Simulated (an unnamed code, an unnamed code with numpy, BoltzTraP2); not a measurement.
# Band extrema and thermoelectric coefficients of Sr2TeSe (invented, alpha-NaFeO2 type), part 3 of 3

Aim: where do the bands of Sr2TeSe (invented, alpha-NaFeO2 type) have their extrema, how heavy are electrons and holes, and what Seebeck coefficient follows?

unnamed code; DFT PBE, scalar-relativistic, plane waves, PAW.

So far. Step 7 (Curvature at the band edges): The refined gap is 1.825 eV, 34 meV under the value on the ground-state mesh, which misses an extremum. Spin–orbit coupling is left out, and with these heavy atoms it can move the edges and change the masses. Step 8 (Boltzmann transport at constant relaxation time): The thermal density-of-states mass of electrons, 0.99 mₑ, agrees with 0.97 mₑ from the curvature and the valley count.

## Step 9: The same bands in BoltzTraP2

A public code on the same bands checks the own sums.

This step: DFT PBE, scalar-relativistic, plane waves, PAW; rigid bands, constant relaxation time (BoltzTraP2 26.3.1).

On the command line:

```
btp2 -vv -n 2 interpolate -m 5 -e -0.1 -E 0.1 boltztrap.boltztrap
btp2 -vv -n 2 integrate interpolation.bt2 300:801:250
```

Elapsed: 3.8 s, on 2 threads of AMD EPYC 9R45, shared host; peak memory 1.4 GiB.

Resolved: 1.6 or more steps of the interpolation mesh to the thermal or Fermi wavevector, and some 400 points in the thermal shell; interpolated between the rows of .condtens and .halltens to the stated doping; y agrees with x. Transport, by row:

```
T (K)  doping (cm^-3, + holes)  mu - E_VBM (eV)  S x (uV/K)  S z (uV/K)  sigma/tau x (1/(Ω m s))  sigma/tau z (1/(Ω m s))  kappa_e/tau x (W/(m K s))  kappa_e/tau z (W/(m K s))  R_H xyz, B along z (cm³/C)  resolved by the mesh
  300                 -1.00e21            2.172       -29.6       -29.9                  6.32e19                  6.23e19                    4.56e14                    4.47e14                    -0.00545                   yes
  300                 -3.00e20            1.983       -64.4       -65.1                  2.04e19                  2.00e19                    1.40e14                    1.37e14                     -0.0181                   yes
  300                 -1.00e20            1.896      -119.8      -120.4                  7.06e18                  6.89e18                    4.49e13                    4.38e13                     -0.0547                   yes
  300                 -3.00e19            1.841      -200.8      -201.1                  2.20e18                  2.14e18                    1.29e13                    1.27e13                      -0.181                   yes
  300                 -1.00e19            1.805      -288.7      -288.2                  7.48e17                  7.29e17                    4.19e12                    4.14e12                      -0.539                   yes
  300                 -1.00e18            1.742        -484      -482.8                  7.54e16                  7.38e16                    4.12e11                    4.10e11                       -5.38                   yes
  300                  1.00e18           0.0865       502.1         504                  4.71e16                  2.84e16                    2.62e11                    1.60e11                        9.34                   yes
  300                  1.00e19           0.0243       307.2       309.2                  4.65e17                  2.81e17                    2.62e12                    1.60e12                       0.922                   yes
  300                  3.00e19          -0.0096       219.6       221.5                  1.36e18                  8.26e17                    7.87e12                    4.82e12                       0.301                   yes
  300                  1.00e20          -0.0584       135.2       136.8                  4.26e18                  2.61e18                    2.65e13                    1.63e13                      0.0862                   yes
  300                  3.00e20          -0.1272          78        81.2                  1.14e19                  7.02e18                    7.57e13                    4.80e13                      0.0265                   yes
  300                  1.00e21          -0.2472        48.3        45.6                  2.98e19                  1.96e19                    2.16e14                    1.28e14                      0.0068                   yes
  550                 -1.00e21            2.167       -54.6       -55.2                  6.27e19                  6.18e19                    7.90e14                    7.82e14                    -0.00545                   yes
  550                 -3.00e20            1.973        -111      -111.4                  2.02e19                  1.98e19                    2.34e14                    2.30e14                     -0.0182                   yes
  550                 -1.00e20            1.873      -183.8      -184.3                  6.94e18                  6.78e18                    7.52e13                    7.37e13                     -0.0545                   yes
  550                 -3.00e19            1.798      -277.7      -278.2                  2.12e18                  2.07e18                    2.21e13                    2.17e13                      -0.182                   yes
  550                 -1.00e19            1.741      -369.3      -369.7                  7.11e17                  6.94e17                    7.31e12                    7.18e12                      -0.544                   yes
  550                 -1.00e18            1.629      -566.3      -566.6                  7.13e16                  6.96e16                    7.27e11                    7.15e11                       -5.44                   yes
  550                  1.00e18           0.2083       593.5         595                  4.07e16                  2.49e16                    4.24e11                    2.52e11                        8.76                   yes
  550                  1.00e19           0.0976       396.5       397.9                  4.04e17                  2.48e17                    4.25e12                    2.52e12                       0.871                   yes
  550                  3.00e19            0.042       304.8       306.1                  1.20e18                  7.35e17                    1.27e13                    7.55e12                       0.288                   yes
  550                  1.00e20          -0.0266       210.6       211.5                  3.84e18                  2.36e18                    4.23e13                    2.48e13                      0.0839                   yes
  550                  3.00e20          -0.1067       138.1       137.6                  1.05e19                  6.53e18                    1.24e14                    7.07e13                      0.0264                   yes
  550                  1.00e21          -0.2322        86.3        72.6                  2.87e19                  1.78e19                    3.67e14                    1.85e14                     0.00705                   yes
  800                 -1.00e21            2.158       -78.1       -78.8                  6.19e19                  6.11e19                    1.09e15                    1.08e15                    -0.00546                   yes
  800                 -3.00e20            1.954      -147.5      -148.1                  1.98e19                  1.95e19                    3.18e14                    3.13e14                     -0.0182                   yes
  800                 -1.00e20            1.839      -228.5      -229.1                  6.78e18                  6.64e18                    1.03e14                    1.02e14                     -0.0546                   yes
  800                 -3.00e19            1.741      -326.6      -327.2                  2.06e18                  2.01e18                    3.06e13                    3.01e13                      -0.182                   yes
  800                 -1.00e19            1.661      -419.6      -420.2                  6.88e17                  6.74e17                    1.02e13                    1.00e13                      -0.546                   yes
  800                 -1.00e18            1.501      -617.2      -617.7                  6.90e16                  6.75e16                    1.01e12                    9.97e11                       -5.46                   yes
  800                  1.00e18           0.3513       657.1       651.2                  3.56e16                  2.16e16                    5.61e11                    2.86e11                        8.45                   yes
  800                  1.00e19           0.1915       459.6       453.5                  3.54e17                  2.16e17                    5.62e12                    2.86e12                       0.843                   yes
  800                  3.00e19           0.1134       366.7       360.3                  1.05e18                  6.42e17                    1.68e13                    8.54e12                       0.279                   yes
  800                  1.00e20           0.0224       268.9       261.4                  3.42e18                  2.08e18                    5.56e13                    2.79e13                      0.0823                   yes
  800                  3.00e20          -0.0735       189.1       178.2                  9.59e18                  5.81e18                    1.62e14                    7.87e13                      0.0263                   yes
  800                  1.00e21          -0.2099       122.3        99.1                  2.73e19                  1.58e19                    4.85e14                    2.20e14                     0.00718                   yes
```

Where its mesh resolves the carriers it lies within 3 µV/K of the own sums, in the mean over directions.

## Step 10: Transport again, with the gap or the interpolation changed

Another number of star functions tests whether the interpolation has settled.

This step: DFT PBE, scalar-relativistic, plane waves, PAW (unnamed code with numpy post-processing).

This step gave:

| Item | Value |
| --- | --- |
| hole density-of-states mass at 300 K | 1.1 m_e, all valleys |
| electron density-of-states mass at 300 K | 0.985 m_e, all valleys; rough where light |

Mean of the diagonal. Seebeck coefficient against n-type doping:

```
n-type doping (cm^-3)  300 K (μV/K)  600 K (μV/K)  900 K (μV/K)
               1.0e17          -681          -777          -832
               1.0e18          -483          -579          -634
               3.0e18          -389          -484          -539
               1.0e19          -288          -382          -436
               3.0e19          -201          -290          -342
               1.0e20          -120          -194          -243
               3.0e20         -65.7          -119          -160
               1.0e21         -29.8         -59.6         -87.3
```

Mean of the diagonal. The Seebeck coefficient by p-type doping:

```
p-type doping (cm^-3)  300 K (μV/K)  600 K (μV/K)  900 K (μV/K)
               1.0e17           704           807           873
               1.0e18           506           608           675
               3.0e18           412           514           581
               1.0e19           310           411           478
               3.0e19           221           319           384
               1.0e20           136           223           285
               3.0e20          79.2           148           202
               1.0e21          46.6          88.2           127
```

Settings: bands on 18×18×18 points, 673 star functions (1 a point), sums on 70×70×70; no shift of the gap.

For p-type 1e18 cm⁻³ at 900 K the Seebeck coefficient goes from 675 to 675 µV/K.

## Step 11: Summary of results

```
gap                                                      : 1.825 eV, indirect
valence-band maximum                                     : Γ
conduction-band minimum                                  : F
electron masses (mₑ)                                     : 0.273, 0.283, 1.3
electron valleys                                         : 3
hole masses along [100], from the top branch down (mₑ)   : 0.889, 0.19
hole masses along [001], from the top branch down (mₑ)   : 0.842, 0.842
Seebeck coefficient at 300 K, n-type 1e19 cm⁻³ (x, y, z) : -290, -290, -292 µV/K
Seebeck coefficient at 300 K, p-type 1e19 cm⁻³ (x, y, z) : 310, 310, 310 µV/K
```

In words: Sr2TeSe (invented, alpha-NaFeO2 type) has an indirect gap of 1.82 eV at this level, from Γ to F, with conductivity masses of 0.38 mₑ (from the curvature) for electrons and 0.7 mₑ (thermal average) for holes. The conduction valley is strongly anisotropic: its heaviest mass is 4.8 times its lightest. The valence top is 2-fold degenerate, so holes have several branches whose masses depend on direction. At 1e20 cm⁻³ and 300 K the power factor over τ is larger for electrons, by a factor of 1.5; equal relaxation times are assumed, which favours heavy bands. BoltzTraP2 and the finer own interpolation differ by 1 µV/K in the median over 12 shared points, 3 at most. Between 1e17 and 1e18 cm⁻³ the Seebeck coefficient of holes falls by 198 µV/K, the (k/e) ln 10 = 198 µV/K a decade of a non-degenerate gas. The Lorenz number goes from 1.84 there (1.86 for one parabolic band at constant τ) to 2.36 at 1e21 cm⁻³, near the degenerate limit of 2.44, in 1e-8 V²/K². Semilocal functionals usually give gaps that are too small, and light masses that are too light along with them. Spin–orbit coupling is left out, which can shift and split bands of the heavier elements. The structure was built on a prototype and is not known to exist; its stability against other structures was not tested.

[Launcher and loader lines and one remark on files are left out of these logs.]

[Logs are printed without paths, hosts, clocks, repeated set-up lines and the standing remarks that a program may print on its own settings, such as how far it seeks lower states.]

[Hosts, paths, dates, database ids (printed as entryN), source tags and the programs' standing remarks are cut or masked in the printed files.]
